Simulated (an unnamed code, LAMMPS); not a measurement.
# How settings change the result for glassy 83P2O5-17Al2O3 (mol %) (80 atoms), part 3 of 3

Aim: see how far forces, energy, pressure and gap of glassy 83P2O5-17Al2O3 (mol %) (80 atoms) move when the settings change, and what each change costs. A setting counts as converged where the r.m.s. difference of forces stays under 1 % of the r.m.s. force.

unnamed code; Kohn-Sham DFT, PBE, PAW (set soft_2), plane waves.

The cell: 20 P, 4 Al and 56 O. The quench rate of 6 K/ps is many orders above laboratory rates. The network of bonds at the start is that of the classical potential that made the cell. Only the Γ point is sampled in the main run, in a cell whose shortest periodic width is 10 Å.

So far. Step 6 (Support functions high): Forces differ from the reference by 0.82 meV/Å r.m.s., 0.058 % of their size, well within a tolerance of 1 %; the energy by -5.7 meV/atom. It took 5.9 min and 19 cycles; the reference's time can't be set against it, since the two runs asked for unlike analyses. Step 7 (Functional revPBE): Forces differ from the reference by 48 meV/Å r.m.s., 3.4 % of their size; the pressure by +2.5 GPa and the gap by +0.015 eV.

## (10) The reference in detail (continued)

Electrostatic potential energy in the ab plane at fractional z = 0.708, with atoms of P and Al and O within 0.2 Å of it. With pseudopotentials it is smooth inside the atoms' cores, unlike the true potential.

Ten even steps from '_' (-51 eV) to '@' (11 eV), each cell a mean:
```
@@@@@@@@@@@@@@@@@@%%++::--##@@@@@@@@@@@@%%##++==++##@@@@
@@@@@@@@@@@@@@@@@@%%##**##%%@@@@@@@@@@@@@@@@%%##++##@@@@
@@@@@@@@@@@@@@@@%%##****##%%@@@@@@@@@@@@@@@@@@%%%%%%@@@@
@@@@@@@@@@@@@@@@%%##****##%%@@@@@@@@@@@@@@@@@@@@@@@@@@@@
@@@@@@@@@@@@@@@@%%==::==%%@@@@@@@@@@@@@@@@@@@@@@@@@@@@@@
@@@@@@@@@@@@@@@@##::__::##@@@@@@@@@@@@@@@@@@@@@@@@@@@@@@
@@@@@@@@@@@@@@%%##==::==%%@@@@@@@@@@@@@@@@@@%%%%%%@@@@@@
@@@@@@@@@@@@@@%%##**##%%@@@@@@@@@@@@%%%%%%##==--++%%@@@@
@@@@@@@@@@@@@@%%****##%%@@@@@@@@@@##--::==--____..++%%@@
@@@@@@@@@@@@%%##****##%%@@@@@@@@@@##::..----______++%%@@
@@@@@@@@@@@@%%--..--##@@@@@@@@@@@@@@**++##**::..--**%%@@
@@@@@@@@@@@@##::__::##@@@@@@@@@@@@@@@@@@@@%%##==::==##@@
@@@@@@@@%%%%##==--++%%@@@@@@@@@@@@@@@@@@@@@@%%--__..++@@
%%%%##**##**----++##%%@@@@@@@@@@@@@@@@@@@@@@@@++::::**##
++++::..--==____::##%%@@@@@@@@@@@@@@@@@@@@@@@@%%**==::::
..--..__::++::..==++**%%@@@@@@@@@@@@@@@@@@@@@@%%**..____
..**++==##%%##**++....==%%@@@@@@@@@@@@@@@@@@@@%%**..____
++##%%@@@@@@@@%%**::..==%%%%####%%@@@@@@@@@@@@%%##==::::
%%%%@@@@@@@@@@@@@@##**####********%%@@@@@@@@@@##==--++##
@@@@@@@@@@@@@@@@@@@@@@%%****####**##%%@@@@@@@@++..__--%%
@@@@@@@@@@@@@@@@@@@@@@%%****####**##%%%%@@%%##++::::++@@
@@@@@@@@@@@@@@@@@@@@@@%%##******####====****==--==**%%@@
@@@@@@@@@@@@@@@@@@@@**----##%%%%%%++....--==____::**%%@@
@@@@@@@@@@@@@@@@@@%%--__..++@@@@@@##==--++++____::**%%@@
```
Columns run along a (10.1 Å; values clipped at the 3rd and 97th percentile), rows up along b (10.1 Å). Atoms in or near the plane, at fractional coordinates: P at (0.82, 0.61), P at (0.95, 0.32), Al at (0.52, 0.16), O at (0.11, 0.36), O at (0.67, 0.05), O at (0.89, 0.17), O at (0.29, 0.52), O at (0.68, 0.61), O at (0.41, 0.01), O at (0.35, 0.28), O at (0.87, 0.47), O at (0.36, 0.76).

Mean Löwdin charges: Al +1.40, O -0.76, P +2.24 e (they miss 1.7 % of the electrons, so they add up to more than the cell's charge).

## (11) Structure statistics

These statistics describe the geometry on which the runs were made.

Density 2.59 g/cm³, 13.02 Å³ an atom.

g(r), total and by pair (bins of 0.2 Å):

```csv
r (Å),total,O-O,O-P,O-Al,P-P,P-Al,Al-Al
1.40,0.90,0.00,2.56,0.00,0.00,0.00,0.00
1.60,3.45,0.00,9.72,0.66,0.00,0.00,0.00
1.80,0.74,0.00,0.73,6.91,0.00,0.00,0.00
2.00,0.16,0.00,0.00,2.35,0.00,0.00,0.00
2.20,0.31,0.57,0.00,0.39,0.00,0.00,0.00
2.40,1.59,3.25,0.00,0.00,0.00,0.00,0.00
2.60,1.07,2.19,0.00,0.00,0.00,0.00,0.00
2.80,0.45,0.89,0.05,0.00,0.00,0.00,0.00
3.00,0.50,0.59,0.28,0.00,1.57,0.55,0.00
3.20,0.93,0.67,0.46,0.00,4.55,6.04,0.00
3.40,0.84,0.98,0.83,0.16,0.19,1.84,0.00
3.60,0.95,0.61,1.60,1.11,0.00,0.82,0.00
3.80,1.18,0.60,2.09,1.91,0.28,0.00,0.00
4.00,1.28,0.79,1.92,2.42,0.78,0.00,0.00
4.20,1.09,0.97,1.07,2.10,1.52,0.00,0.00
4.40,1.04,1.11,0.89,1.06,1.28,1.07,0.00
4.60,1.03,1.35,0.66,0.61,0.88,1.45,0.00
4.80,1.26,1.50,1.00,0.73,1.17,1.81,4.54
5.00,1.00,1.13,0.88,0.30,1.41,1.05,2.05
```

Bonds by pair of elements; cutoffs follow the first minimum of g(r), held within bounds set by covalent radii, and pairs that aren't listed don't count as bonded:

```csv
pair A-B,cutoff (Å),bonds,mean length (Å),spread (Å),shortest (Å),B about A,A about B
O-P,2.11,86,1.57,0.074,1.44,1.54,4.3
O-Al,2.49,19,1.85,0.129,1.70,0.339,4.75
```

How many atoms have how many bonded neighbours:

```csv
element,mean,1,2,4,5
Al,4.75,0,0,1,3
O,1.88,7,49,0,0
P,4.3,0,0,14,6
```

Oxygen atoms by the number of network formers (Si, P, Ge, B, Al, As, Ga) bound to them:

```csv
network formers bound to O,O atoms,per cent
0,0,0
1,7,12.5
2,49,87.5
```

Network units: each former by its oxygen neighbours and how many of them bridge to another former:

```csv
former,O neighbours,bridging O,atoms
P,4,3,6
P,4,4,8
P,5,4,1
P,5,5,5
Al,4,4,1
Al,5,5,3
```

Rings of the network by King's shortest-path rule, up to 12 atoms, one path for each pair of neighbours; H, halogens, alkali and alkaline-earth atoms are left out, and the last column divides by all other atoms, bonded or not:

```csv
ring size (atoms),rings,per network atom
8,5,0.062
10,13,0.162
12,15,0.188
```

For some of the pairs, g(r) has its first main peak near 2.5 Å (O-O), 1.6 Å (O-P), 1.8 Å (O-Al), 3.1 Å (P-P) and 3.2 Å (P-Al). By these cutoffs 75 % of Al atoms have 5, 88 % of O atoms have 2 and 70 % of P atoms have 4 bonded neighbours. 88 % of the oxygens bridge two formers (P and Al) and 12 % are non-bridging. The commonest P unit has 4 oxygens, 4 of them shared with other formers (8 of 20 atoms). Rings of 12 atoms are the most common (45 % of those counted); sizes run from 8 to 12, where the search stops.

A closer look about O25, which has 1 bonded neighbour where the commonest count for O is 2: 12 atoms, nearest first, numbered in the order of the input, with positions taken from that point.

```csv
atom,x,y,z,distance (Å),bonds,Löwdin charge (e),Fx,Fy,Fz (eV/Å)
O25,0.00,0.00,0.00,0.00,1,-0.89,0.69,-0.89,0.48
P17,0.25,-1.18,0.92,1.52,4,2.20,-1.10,3.83,-1.95
O75,-1.05,-2.06,0.75,2.44,2,-0.73,-1.13,-1.00,-0.21
O54,0.39,-0.74,2.35,2.49,2,-0.75,0.36,-0.98,1.49
O33,1.40,-2.08,0.28,2.52,2,-0.75,0.85,-2.22,-0.08
O28,-0.21,2.31,-1.43,2.72,2,-0.69,0.15,-0.14,-0.58
O71,-2.08,1.88,0.14,2.81,2,-0.73,0.61,-1.16,-2.24
O44,-2.40,0.40,-1.63,2.93,2,-0.70,1.50,1.97,0.48
P11,1.26,2.53,-1.02,3.00,4,2.28,2.38,-0.73,1.51
P14,-1.75,1.95,-1.54,3.04,5,2.24,-2.08,1.28,2.39
O65,2.32,1.54,-1.34,3.09,2,-0.70,-0.71,0.26,0.18
O35,1.15,2.82,0.57,3.10,2,-0.71,0.13,-0.36,-1.39
```

The column of bonds counts only the pairs O-P within 2.11 Å, O-Al within 2.49 Å; other neighbours, such as metal atoms beside each other in a compound, aren't counted, and periodic images can show an atom twice.

## (12) What came out

```json
{"free energy per atom": "-613.1951 eV/atom", "pressure": "1.449 GPa", "r.m.s. force component": "1.434 eV/Å", "gap (highest filled to lowest empty level)": "1.354 eV", "wall time of the 5 DFT runs": "7.1 min"}
```

In words: Tightening the reference moves its forces by 0.077 % with a cutoff of 500 eV and 0.74 % with the k-mesh 2×2×2, within the tolerance. Of the other numerical variants, support functions high (0.058 %) stays within 1 % of the reference. The change to functional revPBE moves the forces by 48 meV/Å r.m.s. (3.4 %). At 80 atoms the run with support functions high takes roughly 49 times the time of plane waves (whose run also made extra analyses, so the like-for-like ratio is larger), in 19 SCF cycles against 10. In energy the support functions at preset levels lie below plane waves at 420 eV. Their grid holds more waves than that cutoff, so part of the difference is likely the reference's own basis error.

The highest filled and lowest empty levels differ by 1.35 eV (at Γ alone); a semilocal functional tends to put such gaps too low. In a disordered cell it changes from sample to sample, and tail or defect levels can set it. Counting bonds as in the table, 75 % of Al atoms have 5, 88 % of O atoms have 2 and 70 % of P atoms have 4 bonded neighbours. 88 % of the oxygens bridge two formers (P and Al) and 12 % are non-bridging.

Caveats: The force components of 1.4 eV/Å r.m.s. reflect the temperature of the frame as well as the gap between the generating potential and DFT. The stress is far from hydrostatic: its diagonal is 2.3, 2.6, -0.6 GPa, compression counted positive. The pressure of a single frame lacks the kinetic term.

Measured cost of this study's runs, whether or not they are used above (AlP5O14, 80 atoms), on shared hosts:

| program | run | level | k-mesh | cutoff | hardware | wall time |
| --- | --- | --- | --- | --- | --- | --- |
| unnamed code | SCF and DOS | PBE | 1×1×1 | 420 eV | 8 threads of Arm Neoverse V2 | 7.3 s |
| unnamed code | SCF and DOS | PBE | 2×2×2 | 420 eV | 8 threads of Arm Neoverse V2 | 51 s |
| unnamed code | SCF and DOS | PBE | 1×1×1 | 500 eV | 8 threads of Arm Neoverse V2 | 8.1 s |
| unnamed code | SCF and DOS | PBE, high-accuracy support functions | 1×1×1 | 631 eV | 8 threads of Arm Neoverse V2 | 5.9 min |
| unnamed code | SCF and DOS | revPBE | 1×1×1 | 420 eV | 8 threads of Arm Neoverse V2 | 6.6 s |

[Logs are printed without paths, hosts, clocks, repeated set-up lines and the standing remarks that a program may print on its own settings, such as how far it seeks lower states.]

[Hosts, paths, dates, database ids (printed as entryN), source tags and the programs' standing remarks are cut or masked in the printed files.]
